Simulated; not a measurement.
## Scatterers in a Zr chain started as a zigzag

Wanted: T(E), conductance and thermopower of the chain with each of a few defects.

Method: DFT LDA, plane waves, PAW; relaxation of a chain's period, in the first sound run; inputs show where later runs differ.

## 1. The starting structure

The cell holds 2 atoms: 2 Zr. Cell: a = 9.000 Å, b = 7.500 Å, c = 5.872 Å, α = 90.0°, β = 90.0°, γ = 90.0°. Vacuum lies along a and b. The structure's axis is c.

## 2. Relaxing the period

Band widths follow the bond lengths, so the chain is relaxed first. The atoms and the third cell vector are free; the box across stays fixed as vacuum. Moments are seeded so that a magnetic state can form if it lies lower. A Fermi-Dirac smearing is set since the result may be a metal. The pressure printed is a third of the stress's trace over the whole box, vacuum included; only the stress along the axis is relaxed.

input.yaml reads:

```yaml
crystal:
  lattice:
    - [9.0, 0.0, 0.0]
    - [0.0, 7.5, 0.0]
    - [0.0, 0.0, 5.8716014925]
  atoms:
    - { symbol: Zr, position: [0.41327817, 0.5, 0.0], spin: 1.0 }
    - { symbol: Zr, position: [0.58672183, 0.5, 0.5], spin: 1.0 }
magnetization:
  spin_polarized: true
kpoints:
  mp_grid: { grid: [1, 1, 14] }
scf:
  occupations: { method: fermi_dirac, width: 0.05 }
hamiltonian:
  xc: lda
relax:
  cell: { fix: [a, b, alpha, beta, gamma] }
  max_steps: 60
```

The run is started by

```console
$ dft run input.yaml --threads 4 --pin off --max-ram 8192MiB --backend cpu --events-out ev --progress --plain --runs-dir out
```

Numbers of over 12 decimals in the logs are rounded to 6 here.

The program printed:

```text
Engine: dft, aarch64-unknown-linux-gnu
Pseudopotentials: kind: paw
Pseudopotential: Zr, paw, valence charge 12, recommended cutoff 420 eV (normal), Zr.paw
Functional definition: SPW92
  exchange = slater_x
  correlation = pw_c
Crystal: 2 atoms, lattice volume = 396.333 Å³
Basis set: ecut = 420 eV, 7713 PW (Γ)
Bands: 17, of which v1, the nominal top of the filled ones, is band 12 counted from 1 (11 counted from 0)
Symmetry: 8 space group operations
Space group: Pmma (ITA 51), of the structure as read, at distance tolerance 7.3e-5 Å
Magnetic group: BNS 51.289 (UNI 387), of the structure as read, at distance tolerance 7.3e-5 Å
k-points: 8 of 14
Non-local potential: Zr, projectors of the file, l = 0: 3, l = 1: 2, l = 2: 2, l = 3: 2
PAW form: soft (Blöchl's): semilocal exchange-correlation on the pseudo side does not see the compensation charge
PAW frozen core: Zr, regenerated for the run's functional, and the local potential with it (the file was generated under x = pbe(κ = 0.804, μ = 0.219515), c = pbe(β = 0.066725))
PAW one-centre angular grid: Zr, 590 points (default); XC on 64 Gauss nodes
Initial density: superposition of atomic densities (neutral atoms: chi_scale 0, normalization atom)
Starting moments: Σ|m| = 2 μB on 2 of 2 sites
Initial wavefunctions: pseudopotential atomic-orbital guess
Functional: x = slater, c = lda
SCF iter   1: F=—  HF=-8145.003343 eV  |F-HF|=—  |Δ(HF+E_count)|=         —  Δρ=1.11e-2 (↑1.11e-2 ↓8.38e-3)  dr2=4.03e0  dr2_m=3.47e-2  M=2.837 μB ∫|m|=2.837 μB  β_m=0.30  ethr=3.10e-3  ⟨swp⟩=5.9  Hψ=1256  notcnv=0
Mixer restart at iter 1: flushing history
preconditioner: auto → LDOS  [metal: Δε(μ)=0.004 eV  Ē_g=1.362 eV  σ=0.050 eV  W_gap=0.02  n_scr=34 (ndim 8)  ℏωp=5.3 eV  f_vac=0.531  D(μ)=11.95/eV (n_scr^D=82)]
spin=Collinear: LDOS preconditioning applied to the charge; magnetization (m = ρ↑ − ρ↓) channel mixes plain (no charge-response kernel on spin).
SCF iter   2: F=—  HF=-8144.671949 eV  |F-HF|=—  |Δ(HF+E_count)|=   3.31e-1  Δρ=7.78e-3 (↑7.78e-3 ↓5.57e-3)  dr2=1.93e0  dr2_m=2.92e-2  M=3.112 μB ∫|m|=3.112 μB  β_m=0.59  ethr=3.10e-3  ⟨swp⟩=2.4  Hψ=480  notcnv=0
SCF iter   3: F=—  HF=-8144.481797 eV  |F-HF|=—  |Δ(HF+E_count)|=   1.90e-1  Δρ=3.97e-3 (↑3.97e-3 ↓3.32e-3)  dr2=5.00e-2  dr2_m=3.22e-2  M=4.130 μB ∫|m|=4.130 μB  β_m=0.80  ethr=3.10e-3  ⟨swp⟩=5.8  Hψ=1977  notcnv=0
automatic band count: the SCF goes on with 21 bands, as 17 were too few: the levels above may hold too much charge
SCF iter   4: F=—  HF=-8144.781459 eV  |F-HF|=—  |Δ(HF+E_count)|=         —  Δρ=4.68e-3 (↑4.68e-3 ↓4.28e-3)  dr2=4.92e-2  dr2_m=6.45e-2  M=5.301 μB ∫|m|=5.301 μB  β_m=0.80  ethr=2.08e-4  ⟨swp⟩=2.8  Hψ=767  notcnv=0
SCF iter   5: F=—  HF=-8144.791231 eV  |F-HF|=—  |Δ(HF+E_count)|=   9.77e-3  Δρ=1.18e-3 (↑1.18e-3 ↓1.12e-3)  dr2=6.19e-3  dr2_m=3.65e-3  M=5.467 μB ∫|m|=5.467 μB  β_m=0.88  ethr=2.05e-4  ⟨swp⟩=3.1  Hψ=666  notcnv=0
SCF iter   6: F=—  HF=-8144.799385 eV  |F-HF|=—  |Δ(HF+E_count)|=   8.15e-3  Δρ=3.89e-4 (↑2.98e-4 ↓3.89e-4)  dr2=7.83e-4  dr2_m=2.92e-4  M=5.549 μB ∫|m|=5.549 μB  β_m=0.94  ethr=2.58e-5  ⟨swp⟩=2.5  Hψ=579  notcnv=0
SCF iter   7: F=—  HF=-8144.800263 eV  |F-HF|=—  |Δ(HF+E_count)|=   8.78e-4  Δρ=1.54e-4 (↑1.41e-4 ↓1.54e-4)  dr2=2.18e-4  dr2_m=3.95e-5  M=5.561 μB ∫|m|=5.561 μB  β_m=0.88  ethr=3.26e-6  ⟨swp⟩=2.1  Hψ=492  notcnv=0
SCF iter   8: F=—  HF=-8144.800249 eV  |F-HF|=—  |Δ(HF+E_count)|=   1.40e-5  Δρ=5.16e-5 (↑4.90e-5 ↓5.16e-5)  dr2=3.37e-5  dr2_m=5.76e-6  M=5.564 μB ∫|m|=5.564 μB  β_m=0.94  ethr=9.07e-7  ⟨swp⟩=2.0  Hψ=499  notcnv=0
SCF iter   9: F=—  HF=-8144.800253 eV  |F-HF|=—  |Δ(HF+E_count)|=   4.15e-6  Δρ=1.60e-5 (↑1.60e-5 ↓1.27e-5)  dr2=1.95e-6  dr2_m=2.53e-7  M=5.566 μB ∫|m|=5.566 μB  β_m=0.87  ethr=1.40e-7  ⟨swp⟩=2.2  Hψ=448  notcnv=0
SCF iter  10: F=—  HF=-8144.800253 eV  |F-HF|=—  |Δ(HF+E_count)|=   4.35e-7  Δρ=4.76e-6 (↑4.76e-6 ↓3.58e-6)  dr2=1.04e-7  dr2_m=4.57e-8  M=5.566 μB ∫|m|=5.566 μB  β_m=0.94  ethr=8.11e-9  ⟨swp⟩=2.8  Hψ=557  notcnv=0
SCF iter  11: F=—  HF=-8144.800253 eV  |F-HF|=—  |Δ(HF+E_count)|=   4.89e-8  Δρ=1.05e-6 (↑1.01e-6 ↓1.05e-6)  dr2=7.53e-9  dr2_m=2.88e-9  M=5.565 μB ∫|m|=5.565 μB  β_m=0.97  ethr=4.33e-10  ⟨swp⟩=2.9  Hψ=532  notcnv=0
SCF iter  12: F=-8144.800253 eV  HF=-8144.800253 eV  |F-HF|=0.00e0  |Δ(HF+E_count)|=   1.76e-9  Δρ=2.35e-7 (↑2.35e-7 ↓1.82e-7)  dr2=5.55e-10  dr2_m=7.21e-11  M=5.565 μB ∫|m|=5.565 μB  ethr=3.14e-11  ⟨swp⟩=1.4  Hψ=928  notcnv=0
SCF 1 converged in 12 iterations: F = -8144.800253 eV  dr2 = 5.55e-10
  greatest PAW one-centre occupation: 0.999 electrons in one spin orbital (limit 2), on the Zr atom at site 1 (counted from 0), in its partial waves of l = 0
relax step   1: F+E_penalty+E_count = -8144.80025345 eV  Δ(F+E_penalty+E_count) = +0.000e0 eV  max|allowed force component| = 1.020e0 eV/Å  Δτ_max = 0.0000 Å  P = -1.472 GPa  Ω = 396.333 Å³  fix = [a, b, alpha, beta, gamma]  reactions: a -0.809, b -0.353 GPa  (12 SCF iters, dr2 threshold 1.00e-7 eV, accepted)
Crystal: 2 atoms, lattice volume = 377.072 Å³
Basis set: ecut = 420 eV, 7385 PW (Γ)
Bands: 21, of which v1, the nominal top of the filled ones, is band 12 counted from 1 (11 counted from 0)
Initial density: handed on by an earlier stage of this run
Starting moments: Σ|m| = 2 μB on 2 of 2 sites; this step starts from the density that it was given
Initial wavefunctions: those handed on with the density
iter 1 solved again at ethr=8.08e-4 eV; its pass at ethr=3.10e-3 eV (dr2=1.94e-1 eV) is discarded
SCF iter   1: F=—  HF=-8145.346915 eV  |F-HF|=—  |Δ(HF+E_count)|=         —  Δρ=4.92e-3 (↑4.92e-3 ↓4.20e-3)  dr2=1.96e-1  dr2_m=4.58e-2  M=5.084 μB ∫|m|=5.084 μB  β_m=0.30  ethr=8.08e-4  ⟨swp⟩=1.0  Hψ=2112  notcnv=0
preconditioner: auto → LDOS  [metal: Δε(μ)=0.021 eV  Ē_g=2.171 eV  σ=0.050 eV  W_gap=0.10  n_scr=34 (ndim 8)  ℏωp=5.4 eV  f_vac=0.566  D(μ)=7.70/eV (n_scr^D=42)]
spin=Collinear: LDOS preconditioning applied to the charge; magnetization (m = ρ↑ − ρ↓) channel mixes plain (no charge-response kernel on spin).
SCF iter   2: F=—  HF=-8145.337421 eV  |F-HF|=—  |Δ(HF+E_count)|=   9.49e-3  Δρ=3.25e-3 (↑3.25e-3 ↓2.56e-3)  dr2=7.03e-2  dr2_m=2.02e-2  M=5.164 μB ∫|m|=5.164 μB  β_m=0.52  ethr=8.08e-4  ⟨swp⟩=1.0  Hψ=336  notcnv=0
SCF iter   3: F=—  HF=-8145.336978 eV  |F-HF|=—  |Δ(HF+E_count)|=   4.43e-4  Δρ=7.66e-4 (↑7.66e-4 ↓6.17e-4)  dr2=2.32e-3  dr2_m=8.32e-4  M=5.311 μB ∫|m|=5.311 μB  β_m=0.74  ethr=2.93e-4  ⟨swp⟩=2.1  Hψ=528  notcnv=0
[...]
relax step   7: F+E_penalty+E_count = -8147.64436427 eV  Δ(F+E_penalty+E_count) = -2.665e-1 eV  max|allowed force component| = 6.872e-2 eV/Å  Δτ_max = 0.1129 Å  P = -0.616 GPa  Ω = 286.150 Å³  energy of the carried Pulay correction = +5.900e-4 eV  fix = [a, b, alpha, beta, gamma]  reactions: a -0.116, b -0.448 GPa  (9 SCF iters, dr2 threshold 2.00e-7 eV, accepted)
relax step   8: F+E_penalty+E_count = -8147.76070644 eV  Δ(F+E_penalty+E_count) = -1.163e-1 eV  max|allowed force component| = 1.136e-1 eV/Å  Δτ_max = 0.0593 Å  P = -0.695 GPa  Ω = 266.824 Å³  energy of the carried Pulay correction = +7.138e-4 eV  fix = [a, b, alpha, beta, gamma]  reactions: a -0.290, b -0.420 GPa  (9 SCF iters, dr2 threshold 2.00e-7 eV, accepted)
relax step   9: F+E_penalty+E_count = -8147.77931651 eV  Δ(F+E_penalty+E_count) = -1.861e-2 eV  max|allowed force component| = 4.050e-1 eV/Å  Δτ_max = 0.0395 Å  P = +0.124 GPa  Ω = 247.520 Å³  energy of the carried Pulay correction = +8.448e-4 eV  fix = [a, b, alpha, beta, gamma]  reactions: a -0.598, b -0.447 GPa  (9 SCF iters, dr2 threshold 2.00e-7 eV, accepted)
relax step  10: F+E_penalty+E_count = -8147.81432372 eV  Δ(F+E_penalty+E_count) = -3.501e-2 eV  max|allowed force component| = 4.432e-1 eV/Å  Δτ_max = 0.0399 Å  P = -0.188 GPa  Ω = 257.817 Å³  energy of the carried Pulay correction = +7.740e-4 eV  fix = [a, b, alpha, beta, gamma]  reactions: a +0.116, b -0.427 GPa  (8 SCF iters, dr2 threshold 2.00e-7 eV, accepted)
relax step  11: F+E_penalty+E_count = -8147.82262834 eV  Δ(F+E_penalty+E_count) = -8.305e-3 eV  max|allowed force component| = 1.223e-1 eV/Å  Δτ_max = 0.0194 Å  P = -0.246 GPa  Ω = 254.825 Å³  energy of the carried Pulay correction = +7.943e-4 eV  fix = [a, b, alpha, beta, gamma]  reactions: a -0.333, b -0.435 GPa  (7 SCF iters, dr2 threshold 2.00e-7 eV, accepted)
relax step  12: F+E_penalty+E_count = -8147.82316734 eV  Δ(F+E_penalty+E_count) = -5.390e-4 eV  max|allowed force component| = 5.966e-3 eV/Å  Δτ_max = 0.0043 Å  P = -0.224 GPa  Ω = 255.353 Å³  energy of the carried Pulay correction = +7.907e-4 eV  fix = [a, b, alpha, beta, gamma]  reactions: a -0.228, b -0.434 GPa  (5 SCF iters, dr2 threshold 2.00e-7 eV, accepted)
Initial wavefunctions: pseudopotential atomic-orbital guess (no wavefunctions were taken with the density)
iter 1 solved again at ethr=1.43e-7 eV; its pass at ethr=3.10e-3 eV (dr2=3.44e-5 eV) is discarded
SCF iter   1: F=—  HF=-8147.822366 eV  |F-HF|=—  |Δ(HF+E_count)|=         —  Δρ=2.42e-5 (↑2.42e-5 ↓2.42e-5)  dr2=7.96e-7  dr2_m=1.80e-11  M=0.000 μB ∫|m|=0.000 μB  β_m=0.65  ethr=1.43e-7  ⟨swp⟩=3.2  Hψ=2494  notcnv=0
preconditioner: auto → Resta (q_TF=auto, 1.840 Å⁻¹)  ε∞=4.3  [insulator: Δε(μ)=0.143 eV  Ē_g=3.609 eV  σ=0.050 eV  W_gap=0.61  n_scr=26 (ndim 8)  ℏωp=6.6 eV  f_vac=0.592  D(μ)=1.84/eV (n_scr^D=8)  ε∞_Penn≈4.3  vacuum switching on, ρ_ref=9.4e-4 e/Å³]
spin=Collinear: Resta preconditioning applied to the charge; magnetization (m = ρ↑ − ρ↓) channel mixes plain (no charge-response kernel on spin).
SCF iter   2: F=—  HF=-8147.822250 eV  |F-HF|=—  |Δ(HF+E_count)|=   1.16e-4  Δρ=8.80e-6 (↑8.80e-6 ↓8.80e-6)  dr2=8.17e-8  dr2_m=3.36e-12  M=0.000 μB ∫|m|=0.000 μB  β_m=0.62  ethr=3.32e-9  ⟨swp⟩=2.9  Hψ=509  notcnv=0
SCF iter   3: F=—  HF=-8147.822250 eV  |F-HF|=—  |Δ(HF+E_count)|=   1.18e-7  Δρ=1.20e-6 (↑1.20e-6 ↓1.19e-6)  dr2=2.33e-9  dr2_m=1.67e-13  M=0.000 μB ∫|m|=0.000 μB  β_m=0.69  ethr=3.40e-10  ⟨swp⟩=1.0  Hψ=336  notcnv=0
SCF iter   4: F=—  HF=-8147.822250 eV  |F-HF|=—  |Δ(HF+E_count)|=   2.79e-9  Δρ=8.67e-8 (↑8.67e-8 ↓8.62e-8)  dr2=2.28e-10  dr2_m=7.52e-15  M=0.000 μB ∫|m|=0.000 μB  β_m=0.85  ethr=9.71e-12  ⟨swp⟩=2.4  Hψ=510  notcnv=0
SCF iter   5: F=—  HF=-8147.822250 eV  |F-HF|=—  |Δ(HF+E_count)|=  2.65e-10  Δρ=3.17e-8 (↑3.15e-8 ↓3.17e-8)  dr2=2.85e-11  dr2_m=8.80e-16  M=-0.000 μB ∫|m|=0.000 μB  β_m=0.92  ethr=1.00e-12  ⟨swp⟩=2.0  Hψ=384  notcnv=0
SCF iter   6: F=-8147.822250 eV  HF=-8147.822250 eV  |F-HF|=1.82e-12  |Δ(HF+E_count)|=  2.18e-11  Δρ=1.34e-8 (↑1.34e-8 ↓1.33e-8)  dr2=1.94e-12  dr2_m=1.65e-16  M=-0.000 μB ∫|m|=0.000 μB  ethr=1.00e-12  ⟨swp⟩=4.0  Hψ=1188  notcnv=0
the starting moments were not kept: the SCF closed with an absolute magnetisation of 7.4e-9 μB, where they sum to 2 μB in size (2 sites). That is at most 0.1 of that sum. Measured as dr2_m measures the in/out step, that magnetisation stands 3.5e-18 eV from none, at or under the dr2_threshold of 2.0e-11 eV: it is no larger than a step whose dr2_m would equal this threshold.
SCF 13 converged in 6 iterations: F = -8147.822250 eV  dr2 = 1.94e-12
relax step  13: F+E_penalty+E_count = -8147.82225022 eV  Δ(F+E_penalty+E_count) = +9.171e-4 eV  max|allowed force component| = 7.430e-3 eV/Å  Δτ_max = 0.0000 Å  P = -0.222 GPa  Ω = 255.353 Å³  fix = [a, b, alpha, beta, gamma]  reactions: a -0.226, b -0.434 GPa  stress off target by 5.93e-3 GPa on what of the cell is left free  SCF on the basis re-selected at this cell (its energy is not comparable with the rows above)  (6 SCF iters)
basis re-selected at this cell: Δ(F+E_penalty+E_count) = +9.171e-4 eV, ΔP = +0.002 GPa vs the last step (what re-selecting the basis moved, of the pressure what is left beyond the Pulay correction that the steps carried, after the strain that the cell walked since its last selection, with what the two solves' SCF thresholds leave and, on support functions, any second-order correction that the steps lacked; it is no measure of the basis error at this ecutwfc). The dense FFT grid was sized anew with the basis: this SCF ran on 64×54×27 points, the steps before it on 64×54×40, so part of this shift can come from that change (see relax.cell in the input reference). [rest of the remark cut]
SCF converged after 6 iterations
Magnetization: -0.0000 μB (12.0000 up, 12.0000 down)
Absolute magnetization: 0.0000 μB (∫|ρ↑−ρ↓|, with the PAW one-centre terms)
Spin contamination: 0.0000 ħ² per cell (⟨S²⟩ above its minimum at these occupations)
Per-site moments (μB) at R_I (Å): [(-7.868894107253439e-11, 0.938775), (-7.868882505305438e-11, 0.938775)]
Free energy (F): -8147.822250 eV
Harris-Foulkes:  -8147.822250 eV  (|F-HF|=1.82e-12)
Internal energy: -8147.807215 eV  (E = F + TS)
E sigma→0 (E₀):  -8147.814733 eV
Entropy (-TS):   -0.015035 eV (-7.518 meV/atom)
Fermi energy:    -0.348627 eV
--- Per-component energies (eV) ---
  E_band       = -533.192879
  E_kinetic    = 676.031581
  E_local      = -4632.477130  (includes V_loc(G=0)·N_el)
  E_nonlocal   = 177.287679
  E_hartree    = 1897.161437
  E_xc         = -317.756231
  E_vxc        = -377.301773  (∫ρ·V_xc dr)
  E_paw        = -5701.846544  (= ΣΔE_a)
  E_vpaw       = -171.056216  (= ΣTr[D̂ρ^β])
  E_aug_tail   = 0.000051  (compensation charges beyond the density's cutoff)
  E_ewald      = -246.948859
  E_core_change = 0.740802  (= ΣΔE_core)
  E_smearing   = -0.015035  (= −TS)
  E_closure    = 0.000000  (closes the sum)
  Σ components = -8147.822250   (vs F -8147.822250, Δ=0.00e0)
--- Forces (eV/Å), atoms counted from 1 ---
  atom   1  Zr    -0.00742998     0.00000000     0.00000000
  atom   2  Zr     0.00742998     0.00000000     0.00000000
  max |Σ_I F_I| component: 1.73e-18 eV/Å
--- Stress (GPa, compression-positive) ---
       -0.225535       0.000000       0.000000
        0.000000      -0.433769       0.000000
        0.000000       0.000000      -0.005931
  P = ⅓ Tr σ = -0.2217 GPa (-2.217 kbar)
--- Relaxed structure (12 steps of the walk, 12 accepted, 1 SCFs on fresh bases) ---
  F+E_penalty+E_count = -8147.82225022 eV   max|allowed force component| = 7.430e-3 eV/Å   (the final SCF, on the basis selected at the relaxed cell)
  cell:  # Å, volume = 255.3529 Å³
    - [9.0, 0.0, 0.0]
    - [0.0, 7.5, 0.0]
    - [0.0, 0.0, 3.783006]
  atoms:
    - { symbol: Zr, position: [0.429693, 0.5, 0.0] }
    - { symbol: Zr, position: [0.570307, 0.5, 0.5] }
```

It took 24 s on 4 threads of Arm Neoverse V2, shared host; peak memory 0.65 GiB.

Step by step:

```tsv
step	energy less that of the first step (eV)	largest force component (eV/Å)	pressure (GPa)	volume (Å³)
1	0.0000	1.0204	-1.47	396.33
2	-0.5398	0.3007	-1.10	377.07
3	-0.8381	0.4099	-1.30	357.26
4	-1.4413	1.9815	-2.05	337.87
5	-2.3188	0.5036	-1.36	324.56
6	-2.5776	1.0108	-0.35	305.40
7	-2.8441	0.0687	-0.62	286.15
8	-2.9605	0.1136	-0.70	266.82
9	-2.9791	0.4050	0.12	247.52
10	-3.0141	0.4432	-0.19	257.82
11	-3.0224	0.1223	-0.25	254.83
12	-3.0229	0.0060	-0.22	255.35
13*	-3.0220	0.0074	-0.22	255.35
```

Relaxation steps marked * repeat the geometry before them on a plane-wave basis chosen anew for their cell, so energy and pressure can jump there.

Forces are held to the 8 operations that the run works with; a distortion that breaks them can't arise in this run.

```tsv
cell as run	before	after	change
c (Å)	5.872	3.783	-35.6 %
```

The atoms that moved most (Å, along periodic axes as changes of fractional coordinates times the final cell, across vacuum about the mean position):

```tsv
atom	dx	dy	dz	length
Zr1	0.148	0.000	0.000	0.148
Zr2	-0.148	0.000	0.000	0.148
```

The relaxed structure:

```xyz
2
Lattice="9.0000 0.0000 0.0000 0.0000 7.5000 0.0000 0.0000 0.0000 3.7830" Properties=species:S:1:pos:R:3
Zr    3.8672    3.7500    0.0000
Zr    5.1328    3.7500    1.8915
```

This step gave:

```
energy at zero smearing    : -8147.8147 eV
cell length along the wire : 3.783 Å
```

The cell's length comes to 3.783 Å with no moment. That is -36 % against the start, more than a small adjustment.

(Part 1 of 3 ends here.)

[Logs are printed without paths, hosts, clocks, repeated set-up lines and the standing remarks that a program may print on its own settings, such as how far it seeks lower states.]

[Hosts, paths, dates, database ids (printed as entryN), source tags and the programs' standing remarks are cut or masked in the printed files.]
